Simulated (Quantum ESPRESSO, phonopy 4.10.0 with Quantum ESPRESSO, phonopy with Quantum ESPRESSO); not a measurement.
# WS2: vibrational entropy S against temperature, fitted and tested on a withheld row

System: WS2, 1 W and 2 S in the cell. Cell as run: a = 3.142, b = 3.142, c = 18.140 Å, angles 90.0, 90.0, 120.0°, 3 atoms.

Method: DFT PBEsol+D2, plane waves, GBRV ultrasoft pseudopotentials (phonopy 4.10.0 with Quantum ESPRESSO 7.5). Settings shared by all rows: X PBEsol+D2, P GBRV ultrasoft, cutoff 40 Ry, smearing width 0.002 Ry, 3×3×1 k-mesh, own relaxed cell on, 3×3×1 supercell, displacement 0.02 Å, n displaced cells 5. Values taken over the cell's volume include its vacuum. These are harmonic frequencies at zero temperature: anharmonic shifts and linewidths and thermal expansion are left out. Spin-orbit coupling is left out, which can matter for the heavy elements here. The sheet is repeated along c with vacuum between and no cut of the Coulomb interaction; the bending branch near Γ is rough.

Harmonic thermodynamic functions per atom, summed by phonopy over a mesh off the zone centre; melting is ignored.

Results; the value marked ? is withheld:

```csv
temperature (K),vibrational entropy S (J/mol-atom/K)
0,0.00
50,1.98
100,6.15
200,15.44
300,23.34
400,29.66
500,?
600,39.12
700,42.83
800,46.07
900,48.94
1000,51.52
```

Q: Choose a law, fit it, and give the withheld vibrational entropy S (temperature = 500 K).

**Law.** At high temperature the harmonic entropy is S = 3R [ln(T/θ₀) + 1] + b/T², with kθ₀ the geometric mean of ħω, so S − 3R ln T is a straight line in 1/T² (3R = 24.943 J/(mol K), T in K). Only rows from 300 K up are used. In symbols, S − 3R ln T = c0 + c1 (10⁴/T²), with vibrational entropy S in J/mol-atom/K.

**Fit.** Least squares on 7 rows: the means are 0.0371096 for 10⁴/T² and -120.274 for S − 3R ln T; the sums about the means are Sxx = 0.00829651 and Sxy = 0.151942. So c1 = Sxy/Sxx = 18.3139 and c0 = -120.274 − c1 × 0.0371096 = -120.954.

```csv
temperature (K),10⁴/T²,S − 3R ln T,computed,fit,computed − fit
300,0.11111,-118.9317,23.34,23.353,-0.013
400,0.0625,-119.7875,29.66,29.638,0.022
600,0.027778,-120.4412,39.12,39.116,0.004
700,0.020408,-120.5762,42.83,42.826,0.004
800,0.015625,-120.6669,46.07,46.069,0.001
900,0.012346,-120.7349,48.94,48.947,-0.007
1000,0.01,-120.7829,51.52,51.532,-0.012
```

The intercept is 3R (1 − ln θ₀), so θ₀ = exp(1 − c0/3R) = 347 K, or 241 cm⁻¹.

**Prediction.** At temperature = 500 K, 10⁴/T² = 0.04, the fit gives S − 3R ln T = -120.2214, so the law predicts 34.792 J/mol-atom/K. The computed value is 34.81 J/mol-atom/K, 0.018 above the prediction (0.1 % of it). The row lies between fitted rows, so this is an interpolation.

The run (Quantum ESPRESSO, forces on displaced supercells, PBEsol+D2, WS2, 3 atoms in the unit cell, k-mesh 3×3×1, supercell 3×3×1) took 25 min on 8 threads of Arm Neoverse V1, shared host.

[Host names and launcher messages were left out of these logs when they were recorded.]

[Logs are printed without paths, hosts, clocks, repeated set-up lines and the standing remarks that a program may print on its own settings, such as how far it seeks lower states.]

[Hosts, paths, dates, database ids (printed as entryN), source tags and the programs' standing remarks are cut or masked in the printed files.]
